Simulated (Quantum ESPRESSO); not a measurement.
# 1T-HfS2, 3 layers, AA stacking: a series in the field along the normal, part 2 of 4

Aim: how the results for 1T-HfS2, 3 layers, AA stacking change with the field along the normal.

Quantum ESPRESSO 7.5; plane-wave DFT, PBE, GBRV ultrasoft pseudopotentials.

So far. Step 2 (Variable-cell relaxation of the reference):  The last row is no step: it is a fresh SCF in the final cell with a new plane-wave basis, -2 meV from the row before.

### Step 3. Self-consistent run, 0 V/Å

The self-consistent run of this member.

Level of this step: plane-wave DFT, PBE, GBRV ultrasoft pseudopotentials (Quantum ESPRESSO 7.5).

m0.scf.in reads:

```
&control
  prefix = 'm0.scf'
  outdir = './out'
  pseudo_dir = './pseudo'
  calculation = 'scf'
  tprnfor = .true.
  tefield = .true.
  dipfield = .true.
/
&system
  ibrav = 0
  nat = 9
  ntyp = 2
  ecutwfc = 40
  ecutrho = 200
  occupations = 'smearing'
  smearing = 'fd'
  degauss = 0.002
  edir = 3
  emaxpos = 0.97
  eopreg = 0.04
  eamp = 0.0
  nbnd = 42
/
&electrons
  conv_thr = 1e-09
  mixing_beta = 0.4
  electron_maxstep = 120
  mixing_mode = 'plain'
/
ATOMIC_SPECIES
  S   32.0600  s_pbe_v1.4.uspp.F.UPF
  Hf  178.4900  hf_pbe_v1.uspp.F.UPF
CELL_PARAMETERS angstrom
  3.61513486500000 0.00000000000000 0.00000000000000
  -1.80756743300000 3.13079863100000 0.00000000000000
  0.00000000000000 0.00000000000000 33.03647757200000
ATOMIC_POSITIONS crystal
  S   0.666666666700 0.333333333300 0.280126367400
  Hf  0.000000000000 0.000000000000 0.324164336300
  S   0.333333333300 0.666666666700 0.368119316000
  S   0.666666666700 0.333333333300 0.456077503200
  Hf  0.000000000000 0.000000000000 0.500000000000
  S   0.333333333300 0.666666666700 0.543922496800
  S   0.666666666700 0.333333333300 0.631880684000
  Hf  0.000000000000 0.000000000000 0.675835663700
  S   0.333333333300 0.666666666700 0.719873632600
K_POINTS automatic
  12 12 1 0 0 0
```

Launch:

```
$ OMP_NUM_THREADS=1 mpirun -n 4 pw.x -nk 4 -in m0.scf.in > m0.scf.out
```

Log:

```text
[banner, memory and clock lines left out]
Program PWSCF v.7.5 starts
[citation notice left out]

[...]
bravais-lattice index     =            0
     lattice parameter (alat)  =       6.8316  a.u.
     unit-cell volume          =    2523.3063 (a.u.)^3
     number of atoms/cell      =            9
     number of atomic types    =            2
     number of electrons       =        72.00
     number of Kohn-Sham states=           42
     kinetic-energy cutoff     =      40.0000  Ry
     charge density cutoff     =     200.0000  Ry
     scf convergence threshold =      1.0E-09
     mixing beta               =       0.4000
     number of iterations used =            8  plain     mixing
     Exchange-correlation= SLA  PW   PBE  PBE
                           (   1   4   3   4   0   0   0)

[...]
PseudoPot. # 1 for S  read from file:
     ./pseudo/s_pbe_v1.4.uspp.F.UPF
     Pseudo is Ultrasoft + core correction, Zval =  6.0
     Generated by new atomic code, or converted to UPF format
     Using radial grid of  907 points,  6 beta functions with:
                l(1) =   0
                l(2) =   0
                l(3) =   1
                l(4) =   1
                l(5) =   2
                l(6) =   2
     Q(r) pseudized with  8 coefficients,  rinner =    1.300   1.300   1.300
                                                       1.300   1.300

     PseudoPot. # 2 for Hf read from file:
     ./pseudo/hf_pbe_v1.uspp.F.UPF
     Pseudo is Ultrasoft + core correction, Zval = 12.0
     Generated by new atomic code, or converted to UPF format
     Using radial grid of  921 points,  8 beta functions with:
                l(1) =   0
                l(2) =   0
                l(3) =   0
                l(4) =   1
                l(5) =   1
                l(6) =   2
                l(7) =   2
                l(8) =   3
     Q(r) pseudized with  6 coefficients,  rinner =    1.200   1.200   1.200
                                                       1.200   1.200   1.200
                                                       1.200

     atomic species   valence    mass     pseudopotential
     S                 6.00    32.06000     S ( 1.00)
     Hf               12.00   178.49000     Hf( 1.00)

     No symmetry found

[...]
number of k points=    74  Fermi-Dirac smearing, width (Ry)=  0.0020
[...]
Dense  grid:   120785 G-vectors     FFT dimensions: (  32,  32, 288)

     Smooth grid:    86309 G-vectors     FFT dimensions: (  27,  27, 256)

     Check: negative core charge=   -0.000017

     Initial potential from superposition of free atoms

     starting charge      65.9998, renormalised to      72.0000

     negative rho (up, down):  3.472E-01 0.000E+00

     Adding external electric field

     Computed dipole along edir(3) :
        Dipole               -0.0000 Ry au,         -0.0000 Debye
        Dipole field         -0.0000 Ry au,

        Potential amp.        0.0000 Ry
        Total length         59.9327 bohr

     Starting wfcs are   63 randomized atomic wfcs

     per-process dynamical memory:   224.5 Mb

     Self-consistent Calculation

     iteration #  1     ecut=    40.00 Ry     beta= 0.40
     Davidson diagonalization with overlap
     ethr =  1.00E-02,  avg # of iterations =  3.4

     negative rho (up, down):  3.355E-01 0.000E+00

     Adding external electric field

     Computed dipole along edir(3) :
        Dipole                0.0005 Ry au,          0.0013 Debye
        Dipole field          0.0000 Ry au,

        Potential amp.       -0.0003 Ry
        Total length         59.9327 bohr

     total energy              =    -622.28718785 Ry
     estimated scf accuracy    <       3.20006998 Ry

     iteration #  2     ecut=    40.00 Ry     beta= 0.40
[...]
negative rho (up, down):  3.340E-01 0.000E+00

[...]
Dipole               -0.0001 Ry au,         -0.0001 Debye
[...]
total energy              =    -622.41253316 Ry
     estimated scf accuracy    <       0.60986556 Ry

     iteration #  3     ecut=    40.00 Ry     beta= 0.40
[...]
negative rho (up, down):  3.361E-01 0.000E+00

[...]
Dipole                0.0009 Ry au,          0.0022 Debye
[...]
total energy              =    -622.50394410 Ry
     estimated scf accuracy    <       0.06253003 Ry

     iteration #  4     ecut=    40.00 Ry     beta= 0.40
[...]
negative rho (up, down):  3.384E-01 0.000E+00

[...]
Dipole               -0.0036 Ry au,         -0.0091 Debye
[...]
total energy              =    -622.51893988 Ry
     estimated scf accuracy    <       0.02150757 Ry

     iteration #  5     ecut=    40.00 Ry     beta= 0.40
[...]
negative rho (up, down):  3.386E-01 0.000E+00

[...]
Dipole                0.0011 Ry au,          0.0028 Debye
[...]
total energy              =    -622.52488139 Ry
     estimated scf accuracy    <       0.01474478 Ry

     iteration #  6     ecut=    40.00 Ry     beta= 0.40
[...]
negative rho (up, down):  3.386E-01 0.000E+00

[...]
Dipole                0.0005 Ry au,          0.0014 Debye
[...]
total energy              =    -622.52315167 Ry
     estimated scf accuracy    <       0.00445426 Ry

[...]
iteration # 13     ecut=    40.00 Ry     beta= 0.40
[...]
negative rho (up, down):  3.393E-01 0.000E+00

[...]
Dipole                0.0000 Ry au,          0.0000 Debye
[...]
total energy              =    -622.52479062 Ry
     estimated scf accuracy    <       0.00000011 Ry

     iteration # 14     ecut=    40.00 Ry     beta= 0.40
[...]
negative rho (up, down):  3.393E-01 0.000E+00

[...]
Dipole                0.0000 Ry au,          0.0000 Debye
[...]
total energy              =    -622.52479063 Ry
     estimated scf accuracy    <       0.00000002 Ry

     iteration # 15     ecut=    40.00 Ry     beta= 0.40
[...]
negative rho (up, down):  3.393E-01 0.000E+00

[...]
Dipole                0.0000 Ry au,          0.0000 Debye
[...]
total energy              =    -622.52479064 Ry
     estimated scf accuracy    <          7.1E-09 Ry

     iteration # 16     ecut=    40.00 Ry     beta= 0.40
[...]
negative rho (up, down):  3.393E-01 0.000E+00

[...]
Dipole               -0.0001 Ry au,         -0.0001 Debye
[...]
End of self-consistent calculation

          k = 0.0000 0.0000 0.0000 ( 10697 PWs)   bands (ev):

   -60.9800 -60.9799 -60.9790 -29.6490 -29.6467 -29.6466 -29.5355 -29.5355
   -29.5345 -29.5345 -29.5344 -29.5344 -12.0896 -11.9739 -11.8802 -10.7396
   -10.5568 -10.4152  -3.6777  -3.2634  -2.7916  -1.7220  -1.7220  -1.6828
    -1.6828  -1.6745  -1.6745  -0.6002   0.0852   0.7841   0.8282   0.8282
     0.9037   0.9037   0.9469   0.9469   2.9914   2.9914   3.0185   3.0186
     3.0308   3.0309

          k = 0.0000 0.0962 0.0000 ( 10684 PWs)   bands (ev):

   -60.9795 -60.9794 -60.9785 -29.6463 -29.6440 -29.6439 -29.5494 -29.5484
   -29.5482 -29.5386 -29.5376 -29.5375 -12.0079 -11.8930 -11.7992 -10.7373
   -10.5611 -10.4264  -3.5825  -3.1870  -2.7259  -1.9517  -1.8420  -1.8205
    -1.6837  -1.6415  -1.6299  -0.3145   0.1639   0.3487   0.3986   0.4651
     0.6208   0.7054   0.7585   0.8544   3.0082   3.0399   3.0560   3.2417
     3.2697   3.2826

[...]
the Fermi energy is     1.5076 ev

!    total energy              =    -622.52479064 Ry
     estimated scf accuracy    <          4.5E-10 Ry
     smearing contrib. (-TS)   =      -0.00000000 Ry
     internal energy E=F+TS    =    -622.52479064 Ry

     The total energy is F=E-TS. E is the sum of the following terms:
     one-electron contribution =   -4144.77801089 Ry
     hartree contribution      =    2079.37954909 Ry
     xc contribution           =    -278.01834012 Ry
     ewald contribution        =    1720.89201129 Ry
     electric field correction =       0.00000000 Ry

     convergence has been achieved in  16 iterations

     negative rho (up, down):  3.393E-01 0.000E+00

     Forces acting on atoms (cartesian axes, Ry/au):

     atom    1 type  1   force =     0.00000001    0.00000000   -0.00312087
     atom    2 type  2   force =    -0.00000001   -0.00000002   -0.00320057
     atom    3 type  1   force =    -0.00000002    0.00000004   -0.00133743
     atom    4 type  1   force =    -0.00000001    0.00000002    0.00058326
     atom    5 type  2   force =     0.00000002   -0.00000001    0.00000303
     atom    6 type  1   force =     0.00000000    0.00000001   -0.00058548
     atom    7 type  1   force =     0.00000003    0.00000001    0.00133453
     atom    8 type  2   force =    -0.00000001   -0.00000003    0.00320526
     atom    9 type  1   force =    -0.00000002   -0.00000002    0.00311826

     Total force =     0.006651     Total SCF correction =     0.000055

[...]
```

The job ended after 5.1 min (4 MPI ranks of Arm Neoverse V2, shared host; peak memory 1.7 GiB).

Read from the output:

```
free energy                          : -8469.8813 eV
Fermi energy                         : 1.508 eV
dipole along the normal              : -2.08e-5 e·Å
valence top, on the run's zero       : 0.9469 eV
conduction bottom, on the run's zero : 2.101 eV
gap by band count                    : 1.154 eV
```

### Step 4. Potential by pp.x, 0 V/Å

plot_num = 11 writes the bare and Hartree potential, from which vacuum levels or, in a crystal, the mean potential are read.

m0.pot.in reads:

```
&inputpp
  prefix = 'm0.scf'
  outdir = './out'
  filplot = 'm0.pot.dat'
  plot_num = 11
/
```

Launch:

```
$ OMP_NUM_THREADS=1 mpirun -n 4 pp.x -in m0.pot.in > m0.pot.out
```

Log:

```text
[banner, memory and clock lines left out]
Program POST-PROC v.7.5 starts

          URL

     ./out/m0.scf.save/

     IMPORTANT: XC functional enforced from input :
     Exchange-correlation= PBE
                           (   1   4   3   4   0   0   0)
     Any further DFT definition will be discarded
     Please, verify this is what you really want

     Check: negative core charge=   -0.000017

     negative rho (up, down):  3.393E-01 0.000E+00

     Adding external electric field

     Computed dipole along edir(3) :
        Dipole               -0.0001 Ry au,         -0.0001 Debye
        Dipole field         -0.0000 Ry au,

        Potential amp.        0.0000 Ry
        Total length         59.9327 bohr

     Calling punch_plot, plot_num =  11

     Adding external electric field

     Computed dipole along edir(3) :
        Dipole               -0.0001 Ry au,         -0.0001 Debye
        Dipole field         -0.0000 Ry au,

        Potential amp.        0.0000 Ry
        Total length         59.9327 bohr

     Writing data to file  m0.pot.dat
     Message from routine chdens:
     namelist plot not found or invalid, exiting
```

Run time: 1.2 s. Hardware: 4 MPI ranks; peak memory 0.22 GiB; 4.5 s of CPU time.

Numbers from this step:

* slope of the potential above: 2.39e-5 eV/Å
* upper vacuum line continued to the top atoms, over the valence top: 6.360 eV
* slope of the potential below: -1.83e-5 eV/Å
* lower vacuum line continued to the bottom atoms, over the valence top: 6.360 eV
* vacuum level at the upper face over the valence top of the mesh: 6.360 eV
* vacuum level at the lower face over the valence top of the mesh: 6.360 eV

The potential energy, planar mean oscillates, so the rows of the table below give means over windows of 2.93 Å about each position, cut where the curve ends. Its maxima inside the range that stand out by 2 % of the span (Å: eV): 10.7: -4.96, 13.7: 5.50, 16.5: -4.95, 19.4: 5.50, 22.4: -4.96. Its minima: 9.3: -9.38, 12.0: -9.40, 15.1: -9.47, 17.9: -9.47, 21.0: -9.40, 23.7: -9.38.

Electrostatic potential energy of an electron, with the sawtooth; zero at the highest filled level of the SCF mesh. The potential energy, planar mean by z; means over each step:

| z (Å) | potential energy, planar mean (eV) |
| --- | --- |
| 1.47 | 6.36 |
| 4.40 | 6.36 |
| 7.33 | 5.35 |
| 10.26 | -6.05 |
| 13.19 | -0.116 |
| 16.12 | -6.16 |
| 19.05 | -0.0554 |
| 21.98 | -6.21 |
| 24.91 | 1.55 |
| 27.84 | 6.36 |
| 30.77 | 6.36 |

(Part 2 of 4 ends here.)

[Logs are printed without paths, hosts, clocks, repeated set-up lines and the standing remarks that a program may print on its own settings, such as how far it seeks lower states.]

[Hosts, paths, dates, database ids (printed as entryN), source tags and the programs' standing remarks are cut or masked in the printed files.]

[Maps of the electrostatic potential energy from the unnamed code leave out the sawtooth potential of an applied field or a dipole correction, so their vacuum need not be flat; planar profiles and work functions include it.]
